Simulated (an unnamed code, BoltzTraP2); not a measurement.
# Strain and the band edges of CsLiH2 (invented, alpha-NaFeO2 type)

Wanted: volume and shear deformation potentials of CsLiH2 (invented, alpha-NaFeO2 type), with elastic constants from the same runs. The cell was relaxed beforehand at this level; its volume lies 0.2 % over that of the starting entry.

Calculated with the unnamed code; DFT PBEsol, scalar-relativistic, plane waves, PAW.

## (1) The starting structure

It takes space group R-3m (No. 166, trigonal). The conventional cell has a = 3.611 Å, b = 3.611 Å, c = 19.069 Å, α = 90.00°, β = 90.00°, γ = 120.00°. Nearest to Li lie 6 H at 2.36 Å. Nearest to Cs lie 6 H at 2.94 Å. Nearest to H lie 3 Li at 2.36 Å and 3 Cs at 2.94 Å. Farther neighbours are not listed.

## (2) Tighter thresholds

The runs that follow take small differences, which need a base closer to rest than an ordinary relaxation gives.

input.yaml reads:

```yaml
crystal:
  lattice:
    - [1.8053691439, 1.0423301858, 6.3564384056]
    - [-1.8053691439, 1.0423301858, 6.3564384056]
    - [0.0, -2.0846608978, 6.3564383193]
  atoms:
    - { symbol: Li, position: [1.0, 0.0, 0.0] }
    - { symbol: Cs, position: [0.5, 0.5, 0.5] }
    - { symbol: H, position: [0.2751908427, 0.2751908427, 0.2751908427] }
    - { symbol: H, position: [0.7248091573, 0.7248091573, 0.7248091573] }
kpoints:
  mp_grid: { grid: [9, 9, 9] }
hamiltonian:
  xc: pbesol
scf:
  occupations: { method: fixed }
output:
  forces: true
  stress: true
  eigenvalues: true
  write_density: true
  write_potential: true
  elf: true
  volumetric_format: npy
relax:
  adjacent_minimum: "off"
  f_tol: 0.001
  max_steps: 60
  cell: { stress_tol: 0.01 }
```

Launch:

```console
> dft run input.yaml --threads 2 --pin off --max-ram 5120MiB --backend cpu --events-out ev --progress --plain --runs-dir out
```

Numbers of over 12 decimals in the logs are rounded to 6 here.

Log:

```text
[...]
cell:  # Å, volume = 71.6933 Å³
    - [1.804631, 1.041904, 6.354934]
    - [-1.804631, 1.041904, 6.354934]
    - [0, -2.083808, 6.354933]
  atoms:
    - { symbol: Li, position: [1.0, 5.551115123125783e-17, 5.551115123125783e-17] }
    - { symbol: Cs, position: [0.5, 0.5, 0.5] }
    - { symbol: H, position: [0.275207, 0.275207, 0.275207] }
    - { symbol: H, position: [0.724793, 0.724793, 0.724793] }
[key lines of the parts left out:]
SCF converged after 5 iterations
Free energy (F): -5820.365307 eV
Fermi energy:    3.628817 eV
P = ⅓ Tr σ = -0.0013 GPa (-0.013 kbar)
```

Wall time 16 s (2 threads of AMD EPYC 7R43, shared host); peak memory 0.45 GiB.

Little changed from the start: no atom moved by 0.005 Å and no cell edge by 0.1 %.

Numbers from this step:

```
free energy                         : -5820.3653 eV
pressure                            : -0.001296 GPa
energy per atom                     : -1455.0913 eV
volume per atom                     : 17.92 Å³
VBM k                               : 0.1111, 0.1111, -0.4444
CBM k                               : 0.1111, -0.4444, -0.4444
gap on the ground-state mesh        : 1.734 eV
direct gap on the ground-state mesh : 1.793 eV
```

## (3) Effective masses

The curvature is taken from levels at small steps around each extremum, in 13 directions and at two step lengths.

input.yaml reads:

```yaml
crystal:
  lattice:
    - [1.804630675, 1.0419038306, 6.3549335335]
    - [-1.804630675, 1.0419038306, 6.3549335335]
    - [0.0, -2.0838081873, 6.3549334472]
  atoms:
    - { symbol: Li, position: [1.0, 0.0, 0.0] }
    - { symbol: Cs, position: [0.5, 0.5, 0.5] }
    - { symbol: H, position: [0.2752069403, 0.2752069403, 0.2752069403] }
    - { symbol: H, position: [0.7247930597, 0.7247930597, 0.7247930597] }
kpoints:
  mp_grid: { grid: [9, 9, 9] }
hamiltonian:
  xc: pbesol
scf:
  occupations: { method: gaussian, width: 0.01 }
  n_extra_bands: 10
output:
  eigenvalues: true
  eigenstates:
    kpoints:
      - [0.0, -0.5, -0.5]
      - [0.002297727, -0.502297727, -0.5]
      - [0.001326593, -0.498673407, -0.502653187]
      - [0.008091353, -0.491908647, -0.491908647]
      - [0.002562781, -0.500686695, -0.501876087]
      - [0.000686695, -0.502562781, -0.498123913]
      - [0.007346189, -0.495903288, -0.49427855]
      - [-0.004096712, -0.507346189, -0.50572145]
      [... 257 more points cut here ...]
checkpoint:
  read: start.run
  write: ck
  compress: false
  write_wavefunctions: false
  write_every: 100000
```

Log:

```text
Warning: checkpoint.read: basis.xc_grid differs: saved 2, current 1 (points along each axis for each point of the dense box; where the key is left out runs that use forces, runs that use the stress, dielectric runs by a finite field, finite-displacement phonons, runs of phonons.displacement_patterns under a GGA or a meta-GGA, phonons by method: dfpt, dielectric runs by the response, runs on support functions, runs on [...]
[...]
--- Band table (eV; the first three rows and the last of 85) ---
  k-point 0: bands = [... 3 lower, -3.7636, -3.7636, 0.4356, 3.6218, 5.9578, 9.0867, 9.0867, 11.1310, ... 6 higher]
  k-point 1: bands = [... 3 lower, -4.2167, -3.8547, 0.6308, 3.5430, 6.4684, 8.3288, 9.4887, 11.1739, ... 6 higher]
  k-point 2: bands = [... 3 lower, -5.0881, -4.0734, 1.0861, 3.3517, 6.6116, 8.4544, 9.6708, 10.6131, ... 6 higher]
  k-point 84: bands = [... 3 lower, -4.2150, -3.8549, 1.5886, 2.3094, 6.8959, 8.2909, 9.4594, 10.0333, ... 6 higher]
[key lines of the parts left out:]
SCF converged after 3 iterations
Free energy (F): -5820.365313 eV
Fermi energy:    4.495831 eV
```

Elapsed: 7.8 s, on 2 threads; peak memory 0.47 GiB.

Numbers from this step:

| Quantity | Value |
| --- | --- |
| gap | 1.665 eV |
| least direct gap at the extrema | 1.750 eV |

Principal masses from central differences at 0.008 and 0.03 1/Å; none where several bands meet, where no mass tensor could be fitted or where the gap at the point is too small for a parabola. Band extrema:

| band | point | k1 | k2 | k3 | valleys in the zone | degeneracy | E - E_VBM (eV) | direct gap there (eV) | m1 (m_e) | m2 (m_e) | m3 (m_e) | DOS mass of one valley (m_e) | conductivity mass (m_e) | non-parabolicity (1/eV) |
| --- | --- | --- | --- | --- | --- | --- | --- | --- | --- | --- | --- | --- | --- | --- |
| conduction | F | 0 | -0.5 | -0.5 | 3 | 1 | 1.665 | 2.626 | 0.278 | 0.538 | 4.36 | 0.867 | 0.528 | - |
| conduction | L | 0 | 0 | -0.5 | 3 | 1 | 1.738 | 1.75 | - | - | - | - | - | - |
| conduction | Γ | 0 | 0 | 0 | 1 | 1 | 2.329 | 2.336 | 0.324 | 0.324 | 0.582 | 0.394 | 0.38 | - |
| valence | (0.12,0.12,0.56) | 0.1229 | 0.1229 | -0.4363 | 6 | 1 | 0 | 1.798 | 0.275 | 2.01 | 2.06 | 1.04 | 0.65 | - |
| valence | Γ | 0 | 0 | 0 | 1 | 1 | -0.0075 | 2.336 | 0.31 | 3.01 | 3.04 | 1.42 | 0.772 | - |

The refined gap is 1.665 eV, 69 meV under the value on the ground-state mesh, which misses an extremum. Spin–orbit coupling is left out, and with these heavy atoms it can move the edges and change the masses.

## (4) Strained cell: uniform, +0.5 %

Uniform scaling of the cell gives the volume potentials and the stiffness against it.

The cell differs from the one that the last finished run ended in (a 6.688 → 6.721 Å, b 6.688 → 6.721 Å, c 6.688 → 6.721 Å).

input.yaml reads:

```yaml
crystal:
  lattice:
    - [1.8136538283, 1.0471133498, 6.3867082011]
    - [-1.8136538283, 1.0471133498, 6.3867082011]
    - [0.0, -2.0942272283, 6.3867081144]
  atoms:
    - { symbol: Li, position: [1.0, 0.0, 0.0] }
    - { symbol: Cs, position: [0.5, 0.5, 0.5] }
    - { symbol: H, position: [0.2752069403, 0.2752069403, 0.2752069403] }
    - { symbol: H, position: [0.7247930597, 0.7247930597, 0.7247930597] }
kpoints:
  mp_grid: { grid: [9, 9, 9] }
hamiltonian:
  xc: pbesol
scf:
  occupations: { method: gaussian, width: 0.01 }
  n_extra_bands: 7
output:
  forces: true
  stress: true
  eigenvalues: true
  eigenstates:
    kpoints:
      - [0.0, 0.5, 0.5]
      - [0.5, 0.0, 0.5]
      - [0.5, 0.5, 0.0]
      - [0.0, 0.0, 0.5]
      - [0.0, 0.5, 0.0]
      - [0.5, 0.0, 0.0]
      - [0.0, 0.0, 0.0]
      - [-0.122876609, -0.122876609, 0.436258357]
      - [-0.122876609, 0.436258357, -0.122876609]
      - [0.436258357, -0.122876609, -0.122876609]
  write_potential: true
  volumetric_format: npy
relax:
  adjacent_minimum: "off"
  f_tol: 0.002
  max_steps: 30
```

Log:

```text
[...]
--- Relaxed structure (3 steps of the walk, 3 accepted, 0 SCFs on fresh bases) ---
  F+E_penalty+E_count = -5820.36443633 eV   max|allowed force component| = 2.919e-5 eV/Å
  atoms:
    - { symbol: Li, position: [1.0, 0.0, 0.0] }
    - { symbol: Cs, position: [0.500000, 0.500000, 0.500000] }
    - { symbol: H, position: [0.274922, 0.274922, 0.274922] }
    - { symbol: H, position: [0.725078, 0.725078, 0.725078] }
[key lines of the parts left out:]
SCF converged after 5 iterations
Free energy (F): -5820.364436 eV
Fermi energy:    4.390338 eV
P = ⅓ Tr σ = -0.2558 GPa (-2.558 kbar)
```

It took 11 s on 2 threads; peak memory 0.46 GiB; 21 s of CPU time.

The steps of the relaxation:

| step | energy less that of the first step (eV) | largest force component (eV/Å) |
| --- | --- | --- |
| 1 | 0.0000 | 0.0138 |
| 2 | 0.0000 | 0.0121 |
| 3 | -0.0001 | 0.0000 |

Forces are held to the 12 operations that the run works with; a distortion that breaks them can't arise in this run.

The relaxed structure:

```cif
data_structure
_symmetry_space_group_name_H-M 'P 1'
_symmetry_Int_Tables_number 1
_cell_length_a 6.7213
_cell_length_b 6.7213
_cell_length_c 6.7213
_cell_angle_alpha 31.309
_cell_angle_beta 31.309
_cell_angle_gamma 31.309
_cell_volume 72.77
loop_
_atom_site_label
_atom_site_type_symbol
_atom_site_fract_x
_atom_site_fract_y
_atom_site_fract_z
_atom_site_occupancy
Li1 Li 0.00000 0.00000 0.00000 1
Cs2 Cs 0.50000 0.50000 0.50000 1
H3 H 0.27492 0.27492 0.27492 1
H4 H 0.72508 0.72508 0.72508 1
```

From the run's Fermi level; bands 1 to 7 are filled. Levels at the listed points:

| k1 | k2 | k3 | band 5 (eV) | band 6 (eV) | band 7 (eV) | band 8 (eV) | band 9 (eV) | band 10 (eV) |
| --- | --- | --- | --- | --- | --- | --- | --- | --- |
| 0 | 0.5 | 0.5 | -8.981 | -2.042 | -1.817 | 0.8095 | 3.464 | 4.076 |
| 0.5 | 0 | 0.5 | -8.981 | -2.042 | -1.817 | 0.8095 | 3.464 | 4.076 |
| 0.5 | 0.5 | 0 | -8.981 | -2.042 | -1.817 | 0.8095 | 3.464 | 4.076 |
| 0 | 0 | 0.5 | -8.98 | -2.709 | -0.8881 | 0.8873 | 2.04 | 3.995 |
| 0 | 0.5 | 0 | -8.98 | -2.709 | -0.8881 | 0.8873 | 2.04 | 3.995 |
| 0.5 | 0 | 0 | -8.98 | -2.709 | -0.8881 | 0.8873 | 2.04 | 3.995 |
| 0 | 0 | 0 | -8.301 | -4.028 | -0.9053 | 1.433 | 4.57 | 4.57 |
| -0.1229 | -0.1229 | 0.4363 | -8.959 | -2.716 | -0.8774 | 0.9452 | 2.107 | 4.106 |
| -0.1229 | 0.4363 | -0.1229 | -8.959 | -2.716 | -0.8774 | 0.9452 | 2.107 | 4.106 |
| 0.4363 | -0.1229 | -0.1229 | -8.959 | -2.716 | -0.8774 | 0.9452 | 2.107 | 4.106 |

The pressure is -0.26 GPa.

## (5) Strained cell: uniform, -0.5 %

The opposite sign, so that central differences cancel the even orders.

The cell differs from the one that the last finished run ended in (a 6.721 → 6.654 Å, b 6.721 → 6.654 Å, c 6.721 → 6.654 Å).

Changes to input.yaml since step 4:

```diff
@@ -2,5 +2,5 @@
   lattice:
-    - [1.8136538283, 1.0471133498, 6.3867082011]
-    - [-1.8136538283, 1.0471133498, 6.3867082011]
-    - [0.0, -2.0942272283, 6.3867081144]
+    - [1.7956075216, 1.0366943115, 6.3231588658]
+    - [-1.7956075216, 1.0366943115, 6.3231588658]
+    - [0.0, -2.0733891464, 6.32315878]
   atoms:
```

Log:

```text
[...]
Crystal: 4 atoms, lattice volume = 70.623 Å³
Basis set: ecut = 420 eV, 1347 PW (Γ), FFT grids on a1−a2, a2, −a2+a3, exchange–correlation on 50×90×50 points (8 copies of the dense FFT grid, shifted against one another)
Bands: 14, of which v1, the nominal top of the filled ones, is band 7 counted from 1 (6 counted from 0)
Symmetry: 12 space group operations
[...]
--- Relaxed structure (3 steps of the walk, 3 accepted, 0 SCFs on fresh bases) ---
  F+E_penalty+E_count = -5820.36441671 eV   max|allowed force component| = 5.656e-5 eV/Å
  atoms:
    - { symbol: Li, position: [1.0, 5.551115123125783e-17, 0.0] }
    - { symbol: Cs, position: [0.500000, 0.500000, 0.500000] }
    - { symbol: H, position: [0.275498, 0.275498, 0.275498] }
    - { symbol: H, position: [0.724502, 0.724502, 0.724502] }
[key lines of the parts left out:]
SCF converged after 5 iterations
Free energy (F): -5820.364417 eV
Fermi energy:    4.610940 eV
P = ⅓ Tr σ = 0.2703 GPa (2.703 kbar)
```

Wall time 10 s (2 threads); peak memory 0.42 GiB; 19 s of CPU time.

Relaxation path:

| step | energy less that of the first step (eV) | largest force component (eV/Å) |
| --- | --- | --- |
| 1 | 0.0000 | 0.0145 |
| 2 | 0.0000 | 0.0140 |
| 3 | -0.0001 | 0.0001 |

The run keeps the 12 symmetry operations that it works with, so distortions that break them were not tested.

The relaxed structure:

```xyz
4
Lattice="1.7956 1.0367 6.3232 -1.7956 1.0367 6.3232 0.0000 -2.0734 6.3232" Properties=species:S:1:pos:R:3 pbc="T T T"
Li    1.7956    1.0367    6.3232
Cs    0.0000    0.0000    9.4847
H     0.0000    0.0000    5.2261
H     0.0000    0.0000   13.7434
```

From the run's Fermi level; bands 1 to 7 are filled. Levels at the listed points:

| k1 | k2 | k3 | band 5 (eV) | band 6 (eV) | band 7 (eV) | band 8 (eV) | band 9 (eV) | band 10 (eV) |
| --- | --- | --- | --- | --- | --- | --- | --- | --- |
| 0 | 0.5 | 0.5 | -8.95 | -2.08 | -1.846 | 0.7803 | 3.493 | 4.157 |
| 0.5 | 0 | 0.5 | -8.95 | -2.08 | -1.846 | 0.7803 | 3.493 | 4.157 |
| 0.5 | 0.5 | 0 | -8.95 | -2.08 | -1.846 | 0.7803 | 3.493 | 4.157 |
| 0 | 0 | 0.5 | -8.949 | -2.773 | -0.8763 | 0.8485 | 2.012 | 4.095 |
| 0 | 0.5 | 0 | -8.949 | -2.773 | -0.8763 | 0.8485 | 2.012 | 4.095 |
| 0.5 | 0 | 0 | -8.949 | -2.773 | -0.8763 | 0.8485 | 2.012 | 4.095 |
| 0 | 0 | 0 | -8.224 | -4.1 | -0.8486 | 1.485 | 4.605 | 4.605 |
| -0.1229 | -0.1229 | 0.4363 | -8.927 | -2.776 | -0.8632 | 0.9099 | 2.082 | 4.198 |
| -0.1229 | 0.4363 | -0.1229 | -8.927 | -2.776 | -0.8632 | 0.9099 | 2.082 | 4.198 |
| 0.4363 | -0.1229 | -0.1229 | -8.927 | -2.776 | -0.8632 | 0.9099 | 2.082 | 4.198 |

The pressure is 0.27 GPa.

First to last step the energy falls by 0.000 eV; the largest move, 0.006 Å, is that of H3 and 1 other atom alike.

## (6) Strained cell: along x, +0.5 %

A stretch along x gives the potentials and stresses for that axis.

Changes to input.yaml since step 5:

```diff
@@ -2,5 +2,5 @@
   lattice:
-    - [1.7956075216, 1.0366943115, 6.3231588658]
-    - [-1.7956075216, 1.0366943115, 6.3231588658]
-    - [0.0, -2.0733891464, 6.32315878]
+    - [1.8136538283, 1.0419038306, 6.3549335335]
+    - [-1.8136538283, 1.0419038306, 6.3549335335]
+    - [0.0, -2.0838081873, 6.3549334472]
   atoms:
```

Log:

```text
[...]
Crystal: 4 atoms, lattice volume = 72.052 Å³
Basis set: ecut = 420 eV, 1407 PW (Γ), FFT grids on a1−a2, a2, −a2+a3, exchange–correlation on 50×90×50 points (8 copies of the dense FFT grid, shifted against one another)
Bands: 14, of which v1, the nominal top of the filled ones, is band 7 counted from 1 (6 counted from 0)
Symmetry: 4 space group operations
[...]
--- Relaxed structure (4 steps of the walk, 4 accepted, 0 SCFs on fresh bases) ---
  F+E_penalty+E_count = -5820.36520246 eV   max|allowed force component| = 7.998e-5 eV/Å
  atoms:
    - { symbol: Li, position: [1.000000, 1.1102230246251565e-16, 5.551115123125783e-17] }
    - { symbol: Cs, position: [0.500000, 0.500000, 0.500000] }
    - { symbol: H, position: [0.273664, 0.273664, 0.278185] }
    - { symbol: H, position: [0.726336, 0.726336, 0.721815] }
[key lines of the parts left out:]
SCF converged after 4 iterations
Free energy (F): -5820.365202 eV
Fermi energy:    4.465180 eV
P = ⅓ Tr σ = -0.0843 GPa (-0.843 kbar)
```

It took 24 s on 2 threads; peak memory 0.55 GiB.

Relaxation path:

| step | energy less that of the first step (eV) | largest force component (eV/Å) |
| --- | --- | --- |
| 1 | 0.0000 | 0.0090 |
| 2 | -0.0001 | 0.0029 |
| 3 | -0.0001 | 0.0028 |
| 4 | -0.0001 | 0.0001 |

The run keeps the 4 symmetry operations that it works with, so distortions that break them were not tested.

Final coordinates:

```xyz
4
Lattice="1.8137 1.0419 6.3549 -1.8137 1.0419 6.3549 0.0000 -2.0838 6.3549" Properties=species:S:1:pos:R:3 pbc="T T T"
Li    1.8137    1.0419    6.3549
Cs    0.0000    0.0000    9.5324
H     0.0000   -0.0094    5.2461
H     0.0000    0.0094   13.8187
```

From the run's Fermi level; bands 1 to 7 are filled. Levels at the listed points:

| k1 | k2 | k3 | band 5 (eV) | band 6 (eV) | band 7 (eV) | band 8 (eV) | band 9 (eV) | band 10 (eV) |
| --- | --- | --- | --- | --- | --- | --- | --- | --- |
| 0 | 0.5 | 0.5 | -8.959 | -2.066 | -1.829 | 0.8086 | 3.48 | 4.094 |
| 0.5 | 0 | 0.5 | -8.959 | -2.066 | -1.829 | 0.8086 | 3.48 | 4.094 |
| 0.5 | 0.5 | 0 | -8.992 | -2.038 | -1.832 | 0.7845 | 3.48 | 4.131 |
| 0 | 0 | 0.5 | -8.991 | -2.733 | -0.8635 | 0.8654 | 2.04 | 4.003 |
| 0 | 0.5 | 0 | -8.958 | -2.736 | -0.8966 | 0.8816 | 2.033 | 4.037 |
| 0.5 | 0 | 0 | -8.958 | -2.736 | -0.8966 | 0.8816 | 2.033 | 4.037 |
| 0 | 0 | 0 | -8.27 | -4.054 | -0.879 | 1.449 | 4.535 | 4.626 |
| -0.1229 | -0.1229 | 0.4363 | -8.969 | -2.738 | -0.8545 | 0.9242 | 2.11 | 4.123 |
| -0.1229 | 0.4363 | -0.1229 | -8.937 | -2.742 | -0.8826 | 0.9402 | 2.101 | 4.142 |
| 0.4363 | -0.1229 | -0.1229 | -8.937 | -2.742 | -0.8826 | 0.9402 | 2.101 | 4.142 |

From the first step to the last the energy fell by 0.000 eV, and the largest move was 0.009 Å (H3 and 1 other atom alike).

## (7) Strained cell: along x, -0.5 %

The same strain reversed: the difference of the two runs gives the linear term.

Changes to input.yaml since step 6:

```diff
@@ -2,4 +2,4 @@
   lattice:
-    - [1.8136538283, 1.0419038306, 6.3549335335]
-    - [-1.8136538283, 1.0419038306, 6.3549335335]
+    - [1.7956075216, 1.0419038306, 6.3549335335]
+    - [-1.7956075216, 1.0419038306, 6.3549335335]
     - [0.0, -2.0838081873, 6.3549334472]
```

Log:

```text
[...]
Crystal: 4 atoms, lattice volume = 71.335 Å³
Basis set: ecut = 420 eV, 1387 PW (Γ), FFT grids on a1−a2, a2, −a2+a3, exchange–correlation on 50×90×50 points (8 copies of the dense FFT grid, shifted against one another)
Bands: 14, of which v1, the nominal top of the filled ones, is band 7 counted from 1 (6 counted from 0)
Symmetry: 4 space group operations
[...]
--- Relaxed structure (3 steps of the walk, 3 accepted, 0 SCFs on fresh bases) ---
  F+E_penalty+E_count = -5820.36519693 eV   max|allowed force component| = 3.379e-4 eV/Å
  atoms:
    - { symbol: Li, position: [1.0, 0.0, 5.551115123125783e-17] }
    - { symbol: Cs, position: [0.500000, 0.500000, 0.5] }
    - { symbol: H, position: [0.276635, 0.276635, 0.272471] }
    - { symbol: H, position: [0.723365, 0.723365, 0.727529] }
[key lines of the parts left out:]
SCF converged after 4 iterations
Free energy (F): -5820.365197 eV
Fermi energy:    4.530308 eV
P = ⅓ Tr σ = 0.0852 GPa (0.852 kbar)
```

Elapsed: 17 s, on 2 threads; peak memory 0.56 GiB; 33 s of CPU time.

Step by step:

| step | energy less that of the first step (eV) | largest force component (eV/Å) |
| --- | --- | --- |
| 1 | 0.0000 | 0.0090 |
| 2 | -0.0001 | 0.0026 |
| 3 | -0.0001 | 0.0003 |

The run keeps the 4 symmetry operations that it works with, so distortions that break them were not tested.

Final coordinates:

```cif
data_structure
_symmetry_space_group_name_H-M 'P 1'
_symmetry_Int_Tables_number 1
_cell_length_a 6.6854
_cell_length_b 6.6854
_cell_length_c 6.6879
_cell_angle_alpha 31.275
_cell_angle_beta 31.275
_cell_angle_gamma 31.160
_cell_volume 71.33
loop_
_atom_site_label
_atom_site_type_symbol
_atom_site_fract_x
_atom_site_fract_y
_atom_site_fract_z
_atom_site_occupancy
Li1 Li 0.00000 0.00000 0.00000 1
Cs2 Cs 0.50000 0.50000 0.50000 1
H3 H 0.27664 0.27664 0.27247 1
H4 H 0.72336 0.72336 0.72753 1
```

From the run's Fermi level; bands 1 to 7 are filled. Levels at the listed points:

| k1 | k2 | k3 | band 5 (eV) | band 6 (eV) | band 7 (eV) | band 8 (eV) | band 9 (eV) | band 10 (eV) |
| --- | --- | --- | --- | --- | --- | --- | --- | --- |
| 0 | 0.5 | 0.5 | -8.969 | -2.051 | -1.83 | 0.7852 | 3.481 | 4.143 |
| 0.5 | 0 | 0.5 | -8.969 | -2.051 | -1.83 | 0.7852 | 3.481 | 4.143 |
| 0.5 | 0.5 | 0 | -8.935 | -2.079 | -1.828 | 0.8102 | 3.479 | 4.106 |
| 0 | 0 | 0.5 | -8.934 | -2.745 | -0.8962 | 0.8753 | 2.015 | 4.089 |
| 0 | 0.5 | 0 | -8.968 | -2.741 | -0.8645 | 0.8581 | 2.023 | 4.057 |
| 0.5 | 0 | 0 | -8.968 | -2.741 | -0.8645 | 0.8581 | 2.023 | 4.057 |
| 0 | 0 | 0 | -8.234 | -4.07 | -0.8728 | 1.472 | 4.552 | 4.645 |
| -0.1229 | -0.1229 | 0.4363 | -8.913 | -2.75 | -0.8816 | 0.9358 | 2.084 | 4.183 |
| -0.1229 | 0.4363 | -0.1229 | -8.946 | -2.746 | -0.8546 | 0.9188 | 2.093 | 4.167 |
| 0.4363 | -0.1229 | -0.1229 | -8.946 | -2.746 | -0.8546 | 0.9188 | 2.093 | 4.167 |

From the first step to the last the energy fell by 0.000 eV, and the largest move was 0.009 Å (H4 and 1 other atom alike).

(Part 1 of 2 ends here.)

[Launcher and loader lines and one remark on files are left out of these logs.]

[Logs are printed without paths, hosts, clocks, repeated set-up lines and the standing remarks that a program may print on its own settings, such as how far it seeks lower states.]

[Hosts, paths, dates, database ids (printed as entryN), source tags and the programs' standing remarks are cut or masked in the printed files.]
